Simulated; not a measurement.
# YI3 monolayer in a perpendicular field, part 2 of 2

Wanted: the out-of-plane response of the YI3 monolayer. A positive field points along +c.

Plane-wave DFT, PBE-D3(BJ), built-in PAW.

So far. Step 2 (Relaxation): The lattice constant a goes from 8.093 to 7.473 Å.

### 3. Atoms held, field 0

A sawtooth potential applies the field, turning back in the middle of the vacuum. With the dipole correction the typed value is the field outside the slab. The induced dipole is small, so the SCF threshold is tight.

The cell differs from the one that the last finished run ended in (c 38.390 → 21.520 Å).

File input.yaml:

```yaml
crystal:
  lattice:
    - [7.4732741923, 0.0, 0.0]
    - [-3.7366370961, 6.4720453, 0.0]
    - [0.0, 0.0, 21.5202876599]
  atoms:
    - { symbol: I, position: [0.6577992398, 0.0, 0.4182100231] }
    - { symbol: I, position: [0.0, 0.6577992398, 0.4182100231] }
    - { symbol: I, position: [0.3422007602, 0.3422007602, 0.4182100231] }
    - { symbol: "Y", position: [0.3333333333, 0.6666666667, 0.5] }
    - { symbol: "Y", position: [0.6666666667, 0.3333333333, 0.5] }
    - { symbol: I, position: [0.3422007602, 0.0, 0.5817899769] }
    - { symbol: I, position: [0.0, 0.3422007602, 0.5817899769] }
    - { symbol: I, position: [0.6577992398, 0.6577992398, 0.5817899769] }
kpoints:
  mp_grid: { grid: [6, 6, 1] }
  band_path:
    path: [[0, 0, 0], [0.5, 0, 0], [0.33333333, 0.33333333, 0], [0, 0, 0]]
    npoints: 16
hamiltonian:
  xc: pbe
  dispersion: d3bj
scf:
  occupations: { method: fermi_dirac, width: 0.02585 }
  convergence: { dr2_threshold: 1.0e-10 }
efield:
  axis: 3
  dipole_correction: true
  ramp_position: 0.97
  ramp_width: 0.06
  amplitude: 0
output:
  dos: { projected: true, e_range: [-6, 5] }
  write_potential: true
  write_density: true
  volumetric_format: npy
  elf: true
```

Launch:

```bash
dft run input.yaml --threads 4 --pin off --max-ram 6144MiB --backend cpu --events-out ev --progress --plain --runs-dir out
```

Numbers of over 12 decimals in the logs are rounded to 6 here.

Log:

```text
[...]
Crystal: 8 atoms, lattice volume = 1040.880 Å³
Basis set: ecut = 420 eV, 20303 PW (Γ)
Bands: 75, of which v1, the nominal top of the filled ones, is band 62 counted from 1 (61 counted from 0)
Symmetry: 6 space group operations
k-points: 7 of 36 (time reversal used)
[...]
SCF iter   1: F=—  HF=-52787.981222 eV  |F-HF|=—  |Δ(HF+E_count)|=         —  Δρ=4.70e-4  dr2=4.02e-3  ethr=1.77e-3  p=0.000 e·Å  D=3.90e-14 V/Å  ΔV_dip=-0.00 eV  dr2_dipole=5.66e-9  V_vac-E_F(+/−)=4.99/4.99 eV  ⟨swp⟩=9.3  Hψ=2415  notcnv=0  defer=3
efield: sawtooth ramp at fractional position 0.9700 (set: `efield.ramp_position`, or a place that a band, a saddle search or an elastic batch's reference lends), width 0.0600; the density the first Hamiltonian is built on has a dipole p = 0.000 e·Å; the dipole correction subtracts the counter field D = 3.90e-14 V/Å, which shifts the + side's vacuum level by -0.00 eV against the − side's; the planar-averaged density in the ramp window peaks in size at 7.5e-6 e/Å³
[...]
SCF iter   2: F=—  HF=-52787.986527 eV  |F-HF|=—  |Δ(HF+E_count)|=   5.30e-3  Δρ=3.50e-4  dr2=3.35e-3  ethr=3.24e-6  p=0.000 e·Å  D=1.20e-5 V/Å  ΔV_dip=-0.00 eV  dr2_dipole=1.13e-8  V_vac-E_F(+/−)=5.02/5.02 eV  ⟨swp⟩=3.0  Hψ=1181  notcnv=0  defer=49
[...]
SCF iter  10: F=-52787.987253 eV  HF=-52787.987253 eV  |F-HF|=1.09e-10  |Δ(HF+E_count)|=  4.73e-10  Δρ=5.66e-8  dr2=4.54e-11  ethr=1.00e-12  p=0.000 e·Å  D=8.20e-8 V/Å  ΔV_dip=-0.00 eV  dr2_dipole=2.79e-13  V_vac-E_F(+/−)=5.03/5.03 eV  ⟨swp⟩=13.3  Hψ=2268  notcnv=0
SCF 1 converged in 10 iterations: F = -52787.987253 eV  dr2 = 4.54e-11
[...]
NSCF: frozen V_eff on 49 k-points
efield: sawtooth ramp at fractional position 0.9700 (kept from the solve that this one continues, or follows in the run), width 0.0600; the density the first Hamiltonian is built on has a dipole p = 0.000 e·Å; the dipole correction subtracts the counter field D = 8.20e-8 V/Å, which shifts the + side's vacuum level by -0.00 eV against the − side's; the planar-averaged density in the ramp window peaks in size at 6.7e-6 e/Å³
WARN: The output density's exchange-correlation potential varies sharply where the density is thin. Do not read a vacuum level from v_tot or v_xc, or from such a field of the output density. On a cell that repeats whose density bears no net charge and no dipole along the vacuum's axis use v_es (v_loc + v_h of the components); under efield.dipole_correction with no amplitude use v_es + v_field, which holds any externa [...]
SCF converged after 10 iterations
Free energy (F): -52787.987253 eV
[...]
Internal energy: -52787.987253 eV  (E = F + TS)
E sigma→0 (E₀):  -52787.987253 eV
Fermi energy:    -1.505958 eV
Dipole field:    D = -0.000000 V/Å  (p = -0.000001 e·Å, saw-weighted, corrected)
Work function:   Φ+ = 5.0256 eV   Φ− = 5.0256 eV
Levels:          The Fermi level and band energies are counted from a zero that moves with the ramp; work functions are not
[...]
--- Band table (eV; the first three rows and the last of 7) ---
  k-point 0: bands = [... 58 lower, -3.1882, -3.1882, -2.9244, -2.9244, 0.4369, 0.4570, 0.4570, 0.6725, ... 9 higher]
  k-point 1: bands = [... 58 lower, -3.2530, -3.2070, -3.1839, -2.9866, 0.3276, 0.3681, 0.4449, 0.8434, ... 9 higher]
  k-point 2: bands = [... 58 lower, -3.5270, -3.2760, -3.2269, -3.0644, 0.0795, 0.2304, 0.4162, 0.8649, ... 9 higher]
  k-point 6: bands = [... 58 lower, -3.3996, -3.3996, -3.1848, -3.1848, 0.0003, 0.0003, 0.1552, 1.0211, ... 9 higher]
```

Run time: 35 s. Hardware: 4 threads of Intel Xeon Platinum 8488C (Sapphire Rapids), shared host; peak memory 3.4 GiB; 2.3 min of CPU time.

This step gave:

```yaml
dipole_along_the_normal: -1.32e-6 e·Å
gap_along_the_path: 2.848 eV
smallest_direct_gap_along_the_path: 2.978 eV
ionisation_energy_upper_face: 6.444 eV
electron_affinity_upper_face: 3.596 eV
gap_the_smaller_of_path_and_mesh: 2.848 eV
```

Running mean over a fixed 2.5 Å (it still follows the layers) of the planar mean; the ramp of the sawtooth is left out. Electron's electrostatic potential energy less the Fermi level against z:

```tsv
z (Å)	electron's electrostatic potential energy less the Fermi level (eV)
2.99	5.03
3.44	5.03
3.89	5.03
4.18	5.03
4.63	5.02
5.08	5.02
5.53	5.02
5.98	4.99
6.28	4.94
6.73	4.70
7.17	3.93
7.62	2.88
8.07	1.79
8.52	0.537
8.82	-0.235
9.27	-1.43
9.71	-2.30
10.16	-2.69
10.61	-2.84
10.91	-2.84
11.36	-2.69
11.81	-2.30
12.25	-1.43
12.70	-0.235
13.00	0.537
13.45	1.79
13.90	2.88
14.35	3.93
14.80	4.70
15.24	4.94
15.54	4.99
15.99	5.02
16.44	5.02
16.89	5.02
17.34	5.03
17.63	5.03
18.08	5.03
18.53	5.03
```

The density of states has structure finer than the step of the table below, so its rows give means over 0.25 eV, whole bins alone (the curve runs from -6 to 3.4 eV). Peaks (eV: height): -4.070: 34.7, -3.410: 85.8, -3.020: 31.3, -2.770: 27.5, -2.330: 30.7, -1.700: 49.7, 1.500: 38.6.

Density of states against energy, zero at the Fermi level of the run, which the smearing sets inside the gap; means over each step:

```tsv
energy (eV)	density of states (states/eV a cell)
-4.50	0
-4.25	0.700
-4.00	10.4
-3.75	5.61
-3.50	24.5
-3.25	12.4
-3.00	15.5
-2.75	14.1
-2.50	9.69
-2.25	14.8
-2.00	11.8
-1.75	17.2
-1.50	7.50
-1.25	0
-1.00	0
-0.75	0
-0.50	0
-0.25	0
0.00	0
0.25	0
0.50	0
0.75	0
1.00	0
1.25	0
1.50	9.27
1.75	12.6
2.00	4.09
2.25	2.13
2.50	14.4
2.75	6.44
3.00	0
3.25	1.51
```

Projected DOS per atom over height of the atomic layer and energy from the Fermi level. Layers: I3 Y2 I3 from below.

Ten even steps from '0' (0.00 states/eV) to '9' (3.91 states/eV), each cell a mean:
```
020
050
090
070
070
000
000
000
000
000
000
202
606
515
535
525
212
212
000
000
000
000
```
Columns: height of the atomic layer (Å) from 9 to 12.5; rows upwards: energy from the Fermi level (eV) from -5.96 to 3.4.

The electronic bands at the labelled points (eV, zero at the Fermi level of the run, which the smearing sets inside the gap):

```tsv
point	band 59	band 60	band 61	band 62	band 63	band 64	band 65	band 66
Γ	-1.68	-1.68	-1.42	-1.42	1.94	1.96	1.96	2.18
halfway	-1.97	-1.74	-1.72	-1.53	1.72	1.80	1.94	2.40
M	-2.00	-1.80	-1.74	-1.55	1.43	1.68	1.90	2.34
halfway	-1.93	-1.86	-1.69	-1.61	1.46	1.59	1.78	2.44
K	-1.89	-1.89	-1.68	-1.68	1.51	1.51	1.66	2.53
halfway	-1.84	-1.77	-1.73	-1.58	1.71	1.72	1.87	2.42
Γ	-1.68	-1.68	-1.42	-1.42	1.94	1.96	1.96	2.18
```

Valence density in the ca plane at fractional y = 0.333, with atoms of I and Y within 0.2 Å of it. It is the smooth field of the valence electrons, not physical close to the nuclei.

Values in units of 1e0 e/Å³, 11 rows by 16 columns, each cell a mean:
```
0.0 0.0 0.0 0.0 0.0 0.0 0.0 0.0 0.0 0.3 5.5 3.0 0.1 0.0 0.0 0.0
0.0 0.0 0.0 0.0 0.0 0.0 0.0 0.1 0.1 0.2 0.6 0.4 0.0 0.0 0.0 0.0
0.0 0.0 0.0 0.0 0.0 0.0 0.0 0.1 1.0 1.4 0.2 0.1 0.0 0.0 0.0 0.0
0.0 0.0 0.0 0.0 0.0 0.0 0.0 0.1 2.2 2.8 0.2 0.0 0.0 0.0 0.0 0.0
0.0 0.0 0.0 0.0 0.0 0.0 0.0 0.1 1.1 1.4 0.1 0.0 0.0 0.0 0.0 0.0
0.0 0.0 0.0 0.0 0.0 0.0 0.2 0.5 0.3 0.1 0.1 0.0 0.0 0.0 0.0 0.0
0.0 0.0 0.0 0.0 0.0 0.1 1.4 6.4 0.5 0.0 0.0 0.0 0.0 0.0 0.0 0.0
0.0 0.0 0.0 0.0 0.0 0.1 2.0 9.5 0.5 0.0 0.0 0.0 0.0 0.0 0.0 0.0
0.0 0.0 0.0 0.0 0.0 0.0 0.4 1.0 0.2 0.1 0.1 0.1 0.0 0.0 0.0 0.0
0.0 0.0 0.0 0.0 0.0 0.0 0.1 0.1 0.1 0.1 0.8 0.5 0.1 0.0 0.0 0.0
0.0 0.0 0.0 0.0 0.0 0.0 0.0 0.0 0.0 0.3 7.2 4.0 0.1 0.0 0.0 0.0
```
Columns run along c (16.0 Å, from fractional 0.09 to 0.83 of the cell), rows up along a (7.5 Å). Atoms in or near the plane, at fractional coordinates: I at (0.42, 0.34), Y at (0.50, 0.67), I at (0.58, 0.00).

Electrostatic potential energy in the ca plane at fractional y = 0.333, with atoms of I and Y within 0.2 Å of it. With pseudopotentials it is smooth inside the atoms' cores, unlike the true potential.

Ten even steps from '0' (-22 eV) to '9' (4 eV), each cell a mean:
```
99999999999999999999999998614982279999999999
99999999999999999999999888730211589999999999
99999999999999999999988777764235899999999999
99999999999999999999986433467778999999999999
99999999999999999999874000047889999999999999
99999999999999999999861000016899999999999999
99999999999999999999850000005799999999999999
99999999999999999999861000016899999999999999
99999999999999999998874100147899999999999999
99999999999999999987776544578999999999999999
99999999999999999741136777789999999999999999
99999999999999998413412788899999999999999999
99999999999999997228950689999999999999999999
99999999999999997228950689999999999999999999
99999999999999998413313799999999999999999999
99999999999999999742236899999999999999999999
99999999999999999987788999987667899999999999
99999999999999999999999999862113799999999999
99999999999999999999999999721541389999999999
99999999999999999999999998605993179999999999
```
Columns run along c (16.0 Å, from fractional 0.09 to 0.83 of the cell; values clipped at the 3rd and 97th percentile), rows up along a (7.5 Å). Atoms in or near the plane, at fractional coordinates: I at (0.42, 0.34), Y at (0.50, 0.67), I at (0.58, 0.00).

ELF in the ca plane at fractional y = 0.333, with atoms of I and Y within 0.2 Å of it. It is the smooth field of the valence electrons, not physical close to the nuclei.

Values, 11 rows by 16 columns, each cell a mean:
```
0.00 0.00 0.00 0.00 0.00 0.00 0.02 0.04 0.07 0.60 0.43 0.57 0.68 0.17 0.01 0.00
0.00 0.00 0.00 0.00 0.00 0.01 0.03 0.08 0.06 0.32 0.69 0.72 0.49 0.08 0.00 0.00
0.00 0.00 0.00 0.00 0.00 0.01 0.03 0.06 0.51 0.65 0.29 0.33 0.09 0.01 0.00 0.00
0.00 0.00 0.00 0.00 0.00 0.00 0.02 0.05 0.71 0.72 0.13 0.03 0.01 0.00 0.00 0.00
0.00 0.00 0.00 0.00 0.00 0.06 0.26 0.30 0.56 0.65 0.08 0.04 0.01 0.00 0.00 0.00
0.00 0.00 0.00 0.00 0.04 0.37 0.71 0.70 0.41 0.09 0.08 0.04 0.01 0.00 0.00 0.00
0.00 0.00 0.00 0.00 0.10 0.59 0.66 0.40 0.65 0.13 0.04 0.02 0.01 0.00 0.00 0.00
0.00 0.00 0.00 0.00 0.11 0.60 0.63 0.33 0.66 0.14 0.03 0.02 0.00 0.00 0.00 0.00
0.00 0.00 0.00 0.00 0.05 0.43 0.72 0.66 0.60 0.15 0.46 0.40 0.13 0.01 0.00 0.00
0.00 0.00 0.00 0.00 0.01 0.10 0.39 0.51 0.22 0.47 0.68 0.71 0.52 0.08 0.00 0.00
0.00 0.00 0.00 0.00 0.00 0.00 0.02 0.04 0.07 0.62 0.41 0.53 0.68 0.17 0.01 0.00
```
Columns run along c (16.0 Å, from fractional 0.09 to 0.83 of the cell), rows up along a (7.5 Å). Atoms in or near the plane, at fractional coordinates: I at (0.42, 0.34), Y at (0.50, 0.67), I at (0.58, 0.00).

The gap is 2.85 eV, with the valence edge 6.44 eV and the conduction edge 3.60 eV under the upper vacuum level. Spin-orbit coupling, left out in this run, matters for the bands of elements this heavy.

### 4. Single point, field 0.1 V/Å

input.yaml: that of step 3 with these lines changed.

```diff
@@ -30,5 +30,4 @@
   ramp_width: 0.06
-  amplitude: 0
+  amplitude: 0.1
 output:
-  dos: { projected: true, e_range: [-6, 5] }
   write_potential: true
@@ -36,2 +35 @@
   volumetric_format: npy
-  elf: true
```

Log:

```text
[...]
Crystal: 8 atoms, lattice volume = 1040.880 Å³
Basis set: ecut = 420 eV, 20303 PW (Γ)
Bands: 75, of which v1, the nominal top of the filled ones, is band 62 counted from 1 (61 counted from 0)
Symmetry: 6 space group operations
k-points: 7 of 36 (time reversal used)
[...]
k-point 0: bands = [... 58 lower, -3.1895, -3.1895, -2.9234, -2.9234, 0.4363, 0.4566, 0.4566, 0.6721, ... 9 higher]
  k-point 1: bands = [... 58 lower, -3.2553, -3.2127, -3.1775, -2.9855, 0.3272, 0.3676, 0.4445, 0.8430, ... 9 higher]
  k-point 2: bands = [... 58 lower, -3.5266, -3.2763, -3.2267, -3.0633, 0.0791, 0.2300, 0.4157, 0.8644, ... 9 higher]
  k-point 6: bands = [... 58 lower, -3.4021, -3.4021, -3.1828, -3.1828, -0.0001, -0.0001, 0.1547, 1.0207, ... 9 higher]
[key lines of the parts left out:]
SCF converged after 12 iterations
Free energy (F): -52787.994365 eV
Fermi energy:    -1.505685 eV
Dipole field:    D = 0.024726 V/Å  (p = 0.142231 e·Å, saw-weighted, corrected)
```

Run time: 36 s. Hardware: 4 threads; peak memory 3.2 GiB; 2.3 min of CPU time.

The dipole is 0.142 e·Å, and the gap 2.846 eV.

### 5. Atoms held, field -0.1 V/Å

input.yaml: that of step 4 with these lines changed.

```diff
@@ -30,3 +30,3 @@
   ramp_width: 0.06
-  amplitude: 0.1
+  amplitude: -0.1
 output:
```

Log:

```text
[...]
Crystal: 8 atoms, lattice volume = 1040.880 Å³
Basis set: ecut = 420 eV, 20303 PW (Γ)
Bands: 75, of which v1, the nominal top of the filled ones, is band 62 counted from 1 (61 counted from 0)
Symmetry: 6 space group operations
k-points: 7 of 36 (time reversal used)
[...]
k-point 0: bands = [... 58 lower, -3.1895, -3.1895, -2.9234, -2.9234, 0.4363, 0.4566, 0.4566, 0.6721, ... 9 higher]
  k-point 1: bands = [... 58 lower, -3.2553, -3.2127, -3.1775, -2.9855, 0.3272, 0.3676, 0.4445, 0.8430, ... 9 higher]
  k-point 2: bands = [... 58 lower, -3.5266, -3.2763, -3.2267, -3.0633, 0.0791, 0.2300, 0.4157, 0.8644, ... 9 higher]
  k-point 6: bands = [... 58 lower, -3.4021, -3.4021, -3.1828, -3.1828, -0.0001, -0.0001, 0.1547, 1.0207, ... 9 higher]
[key lines of the parts left out:]
SCF converged after 12 iterations
Free energy (F): -52787.994365 eV
Fermi energy:    -1.505685 eV
Dipole field:    D = -0.024726 V/Å  (p = -0.142231 e·Å, saw-weighted, corrected)
```

The job ended after 36 s (4 threads; peak memory 3.3 GiB).

The dipole is -0.142 e·Å, and the gap 2.846 eV.

### 6. Response, atoms held

This step: plane-wave DFT, PBE-D3(BJ), built-in PAW; response to a field along the normal, atoms held.

The dipoles give the slope, and the difference of two potentials shows where the field is screened.

This step gave:

```yaml
equivalent_conductor_thickness_p_eps_0ae: 5.321 Å
distance_between_the_outer_atoms: 3.520 Å
```

The dipole of the cell by applied field:

```tsv
applied field (V/Å)	dipole of the cell (e·Å)
-0.1000	-0.142
0.0000	-1.3e-6
0.1000	0.142
```

Local field over the applied field, running mean. From the potentials at -0.1 and 0.1 V/Å; running mean over 2.5 Å. The local field over applied field by z:

```tsv
z (Å)	local field over applied field
4.5	0.999
5.0	0.996
5.5	0.987
6.0	0.963
6.5	0.903
7.0	0.788
7.5	0.631
8.0	0.458
8.5	0.298
9.0	0.188
9.5	0.152
10.0	0.161
10.5	0.173
11.0	0.173
11.5	0.162
12.0	0.152
12.5	0.185
13.0	0.292
13.5	0.451
14.0	0.624
14.5	0.783
15.0	0.899
15.5	0.961
16.0	0.987
16.5	0.996
17.0	0.999
```

Electrons, planar mean, per unit field. Table of induced electron density by z:

```tsv
z (Å)	induced electron density (e/Å³ per V/Å)
4.5	4.9e-6
5.0	1.7e-5
5.5	5.6e-5
6.0	1.7e-4
6.5	5.0e-4
7.0	0.00128
7.5	0.00268
8.0	0.00332
8.5	0.00155
9.0	6.9e-4
9.5	-2.1e-4
10.0	-0.00133
10.5	-6.9e-4
11.0	6.4e-4
11.5	0.00136
12.0	2.2e-4
12.5	-6.1e-4
13.0	-0.00149
13.5	-0.00328
14.0	-0.00274
14.5	-0.00132
15.0	-5.2e-4
15.5	-1.8e-4
16.0	-5.8e-5
16.5	-1.8e-5
17.0	-5.2e-6
```

The smaller of the gaps on the path and on the k-mesh, counted as 0 under 0.03 eV. The gap stays at 2.85 eV for applied field from -0.1 to 0.1 V/Å.

By hand: between -0.1 and 0.1 V/Å the dipole changes by 0.2845 e·Å, a slope of 1.422 e·Å²/V. A perfect conductor of thickness t has p = ε₀AEt, so t = 180.95 × 1.422 / 48.367 = 5.32 Å (e/ε₀ = 180.95 V·Å, A in Å²).

The induced dipole is that of a conductor 5.32 Å thick.

### 7. Outcome

```json
{
  "gap without field": "2.85 eV",
  "ionisation energy, upper face": "6.44 eV",
  "electron affinity, upper face": "3.60 eV",
  "equivalent conductor thickness, atoms held": "5.32 Å"
}
```

**Reading.** The induced dipole equals that of a perfect conductor 5.32 Å thick, while the outer atoms lie 3.52 Å apart; an out-of-plane ε follows only once a thickness t is chosen, by 1 − 1/ε = 5.32 Å / t. The gap stays within 0.01 eV of 2.85 eV over the fields run, up to 0.1 V/Å in size. Semilocal functionals give gaps that are too small, and excitons are not included. Spin-orbit coupling is left out, which matters for the bands of elements this heavy.

[Logs are printed without paths, hosts, clocks, repeated set-up lines and the standing remarks that a program may print on its own settings, such as how far it seeks lower states.]

[Hosts, paths, dates, database ids (printed as entryN), source tags and the programs' standing remarks are cut or masked in the printed files.]

[Maps of the electrostatic potential energy from the program leave out the sawtooth potential of an applied field or a dipole correction, so their vacuum need not be flat; planar profiles and work functions include it.]

[The density of states shown here was stored with 400 of the rows of the run's finer table, so its peaks can read low, often by over a quarter, or be missed, and its means over a window can be off by a tenth or more.]
